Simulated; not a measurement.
# Simulated STM of 1T-TiSe2 on Pb(111), part 3 of 3

What would an STM show on 1T-TiSe2 on Pb(111) at several biases?

Plane-wave DFT, PBE-D3(BJ), built-in PAW (the session's first sound run).

So far, work function, upper face (eV): step 2 (relaxing the slab) 5.24; step 3 (band densities for the images) 5.25.

## 5. A changed input: scf.mixing.algorithm = "anderson" and scf.mixing.beta = 0.2

Level of this step: plane-wave DFT, PBE-D3(BJ), built-in PAW; Tersoff-Hamann images.

Another changed input: it repeats the earlier run that gave the images with scf.mixing.algorithm to anderson and scf.mixing.beta to 0.2; its output block differs too.

Input file input.yaml:

```yaml
crystal:
  lattice:
    - [3.54, 0.0, 0.0]
    - [-1.77, 3.0657299294, 0.0]
    - [0.0, 0.0, 31.9785890887]
  atoms:
    - { symbol: Pb, position: [0.0, 0.0, 0.2658028463] }
    - { symbol: Pb, position: [0.6666666667, 0.3333333333, 0.3551715118] }
    - { symbol: Pb, position: [0.3333333333, 0.6666666667, 0.4445360631] }
    - { symbol: Pb, position: [0.0, 0.0, 0.5338300553] }
    - { symbol: Se, position: [0.0, 0.0, 0.6302057422] }
    - { symbol: Ti, position: [0.3333333333, 0.6666666667, 0.678611447] }
    - { symbol: Se, position: [0.6666666667, 0.3333333333, 0.7264250205] }
kpoints:
  mp_grid: { grid: [18, 18, 1] }
hamiltonian:
  xc: pbe
  dispersion: d3bj
scf:
  occupations: { method: fermi_dirac, width: 0.05 }
  convergence: { dr2_threshold: 1.0e-09 }
  n_extra_bands: 17
  mixing: { algorithm: anderson, beta: 0.2 }
efield:
  axis: 3
  dipole_correction: true
  ramp_position: 0.97
  ramp_width: 0.06
output:
  band_densities: [{ e_range: [-1.0, 0] }, { e_range: [0, 1.0] }]
  write_potential: true
  write_density: true
  volumetric_format: npy
```

Command:

```
$ dft run input.yaml --threads 2 --pin off --max-ram 3072MiB --backend cpu --events-out ev --progress --plain --runs-dir out
```

Numbers of over 12 decimals in the logs are rounded to 6 here.

Log:

```text
[...]
Crystal: 7 atoms, lattice volume = 347.054 Å³
Basis set: ecut = 420 eV, 6713 PW (Γ)
Bands: 67, of which v1, the nominal top of the filled ones, is band 50 counted from 1 (49 counted from 0)
Symmetry: 6 space group operations
[...]
k-points: 37 of 324 (time reversal used)
[...]
SCF iter   1: F=—  HF=-61069.168435 eV  |F-HF|=—  |Δ(HF+E_count)|=         —  Δρ=2.92e-3  dr2=1.49e0  ethr=1.77e-3  p=-0.079 e·Å  D=-4.13e-2 V/Å  ΔV_dip=1.32 eV  dr2_dipole=1.14e0  V_vac-E_F(+/−)=5.18/3.86 eV  ⟨swp⟩=6.9  Hψ=10643  notcnv=0  defer=146
[...]
SCF iter  12: F=-61069.143063 eV  HF=-61069.143063 eV  |F-HF|=4.33e-9  |Δ(HF+E_count)|=   3.32e-8  Δρ=5.70e-7  dr2=9.78e-10  ethr=1.00e-12  p=-0.081 e·Å  D=-4.20e-2 V/Å  ΔV_dip=1.34 eV  dr2_dipole=2.42e-13  V_vac-E_F(+/−)=5.25/3.91 eV  ⟨swp⟩=12.8  Hψ=12473  notcnv=0
SCF 1 converged in 12 iterations: F = -61069.143063 eV  dr2 = 9.78e-10
[...]
SCF converged after 12 iterations
Stability not checked: this state was not tested for a lower state beside it, because the mixer in use, unlike msr1, does not test its closes by its own steps (another_mixer; see scf.mixing.algorithm and scf.lower_state_search)
Free energy (F): -61069.143063 eV
[...]
Internal energy: -61069.118003 eV  (E = F + TS)
E sigma→0 (E₀):  -61069.130533 eV
Entropy (-TS):   -0.025061 eV (-3.580 meV/atom)
Fermi energy:    3.556807 eV
Dipole field:    D = -0.041988 V/Å  (p = -0.080530 e·Å, saw-weighted, corrected)
Work function:   Φ+ = 5.2492 eV   Φ− = 3.9065 eV
[...]
--- Band table (eV; the first three rows and the last of 37) ---
  k-point 0: bands = [... 46 lower, 3.7614, 3.7614, 3.9428, 3.9428, 4.2468, 5.3867, 6.8752, 6.8752, ... 13 higher]
  k-point 1: bands = [... 46 lower, 3.3008, 3.4796, 4.0552, 4.2075, 4.3752, 5.4323, 6.6754, 6.8393, ... 13 higher]
  k-point 2: bands = [... 46 lower, 3.0958, 3.1354, 4.0313, 4.4973, 4.5602, 5.5025, 6.3017, 6.7530, ... 13 higher]
  k-point 36: bands = [... 46 lower, 1.3493, 1.3563, 1.5327, 2.2058, 2.2381, 2.8492, 3.2729, 3.3081, ... 13 higher]
--- Band densities, each state counted as filled ---
  window                                       electrons  max residual (eV)  cut levels
  e_range: [-1, 0]                              3.061728             3.4e-6           0
  e_range: [0, 1]                               4.197531             3.5e-4           0
```

It took 28 s on 2 threads of Intel Xeon 6975P-C (Granite Rapids), shared host; peak memory 1.3 GiB; 55 s of CPU time.

Tip height over the top atom over a1 and a2. Constant current at the density 1.480e-05 e/Å^3, sample bias -1 V.

Ten even steps from '_' (3.36 Å) to '@' (3.63 Å):
```
::::::--------====================--------::::::
::::::----------------------------------::::::::
------::::::::::::::::::::::::::::::::----------
------::::::::::..........::::::::::------------
------::::::................::::::------========
==----::::....__________....::::----============
====--::::..____________..::::--====++++++++++++
++==--::....__________....::--==++++**********++
++==--::....________....::--==++******####******
++==--::....______....::--==++****##########****
++==--::....____....::--==++**####%%%%%%%%####**
++==--::..........::--==++**##%%%%%%%%%%%%%%##**
++==--::::....::::--==++**##%%%%@@@@@@@@%%%%##**
++==--::::::::::--==++**##%%%%@@@@@@@@@@%%%%##**
++==--::::::::--==++**##%%%%@@@@@@@@@@@@%%%%##**
++==--::::::--==++****##%%@@@@@@@@@@@@@@%%##****
==----::::----==++**##%%%%@@@@@@@@@@@@%%%%##**++
==----::----==++****##%%%%@@@@@@@@@@%%%%##****++
------------==++**####%%%%@@@@@@@@%%%%####**++==
----::----====++**####%%%%%%%%%%%%%%####**++====
--::::----====++****####%%%%%%%%####****++====--
::::::----====++******##########******++====----
::::::----====++++****************++++====----::
::::::------====++++++++++++++++++====------::::
```
Columns: a1 from 0 to 0.958; rows upwards: a2 from 0 to 0.958.

Tip height over the top atom over a1 and a2. Constant current at the density 2.466e-05 e/Å^3, sample bias +1 V.

Ten even steps from '_' (3.31 Å) to '@' (3.64 Å):
```
--================++++++++++++================--
================================================
======--------------------------------==========
======------::::::::::::::::::------============
======----::::............::::----========++++==
++====--::::..__________..::::--====++++++++++++
++====--::..____________..::--====++++********++
++====--::..__________..::--====++**************
++++==--::..________..::--==++++****########****
++++==--::..______..::--==++++**####%%%%%%####**
**++==--::..____..::--==++****##%%%%%%%%%%%%##**
**++==--::......::--==++****##%%%%@@@@@@%%%%##**
**++==--::::::::--==++****##%%%%@@@@@@@@%%%%##**
++++==--::::::--==++++**##%%@@@@@@@@@@@@@@%%##**
++====--------====++**##%%%%@@@@@@@@@@@@%%%%##**
++====------====++**##%%%%@@@@@@@@@@@@@@%%%%##**
++====----====++****##%%@@@@@@@@@@@@@@@@%%##****
++====--====++++**##%%%%@@@@@@@@@@@@@@%%%%##**++
============++****##%%%%@@@@@@@@@@@@%%%%##****++
============++****##%%%%%%%%@@%%%%%%%%##****++==
==========++++****####%%%%%%%%%%%%####****++++==
==========++++******##############******++++====
----========++++********************++++========
----========++++++++++******++++++++++========--
```
Columns: a1 from 0 to 0.958; rows upwards: a2 from 0 to 0.958.

| quantity | this run | earlier run | difference |
| --- | --- | --- | --- |
| work function, upper face (eV) | 5.249 | 5.249 | -3.5e-6 |
| work function, lower face (eV) | 3.906 | 3.906 | 2.5e-5 |
| dipole along the normal (e·Å) | -0.08053 | -0.08053 | 1.7e-6 |
| decay constant at -1 V (Å⁻¹) | 1.243 | 1.243 | 3.0e-5 |
| corrugation at -1 V, setpoint from 3.5 Å (Å) | 0.2691 | 0.2691 | -1.9e-6 |
| decay constant at +1 V (Å⁻¹) | 1.162 | 1.162 | 2.5e-5 |
| corrugation at +1 V, setpoint from 3.5 Å (Å) | 0.3282 | 0.3281 | 4.2e-5 |

Nothing in the table moves by 0.01 in its unit (for the dipole 0.5 % and 5e-5 e·Å). The run took 12 SCF cycles against 9.

## 6. Outcome

| Property | Result |
| --- | --- |
| work function | 5.25 eV |
| filled states, sample bias -0.3 V, setpoint the mean density at 3.5 Å | corrugation 0.45 Å, highest over Se |
| filled states, sample bias -1 V, setpoint the mean density at 3.5 Å | corrugation 0.27 Å, highest over Se |
| filled states, sample bias -2 V, setpoint the mean density at 3.5 Å | corrugation 0.32 Å, highest over Se |
| empty states, sample bias +0.3 V, setpoint the mean density at 3.5 Å | corrugation 0.55 Å, highest over Se |
| empty states, sample bias +1 V, setpoint the mean density at 3.5 Å | corrugation 0.33 Å, highest over Se |
| empty states, sample bias +2 V, setpoint the mean density at 3.5 Å | corrugation 0.19 Å, highest over Se |

**Reading.** The bright spots lie over Se in the filled states and over Se in the empty states, with corrugations from 0.19 to 0.55 Å. Between 3 and 5 Å the density falls as exp(−2κz) with κ from 1.11 to 1.33 Å⁻¹, so the current drops by a factor of 9.2 to 14 per ångström. The Tersoff-Hamann model takes an s-wave tip and leaves out forces between tip and sample. The metal is strained in the plane to fit the layer, and one registry was run. Spin-orbit coupling is left out, which matters for the bands of elements this heavy.

[Logs are printed without paths, hosts, clocks, repeated set-up lines and the standing remarks that a program may print on its own settings, such as how far it seeks lower states.]

[Hosts, paths, dates, database ids (printed as entryN), source tags and the programs' standing remarks are cut or masked in the printed files.]
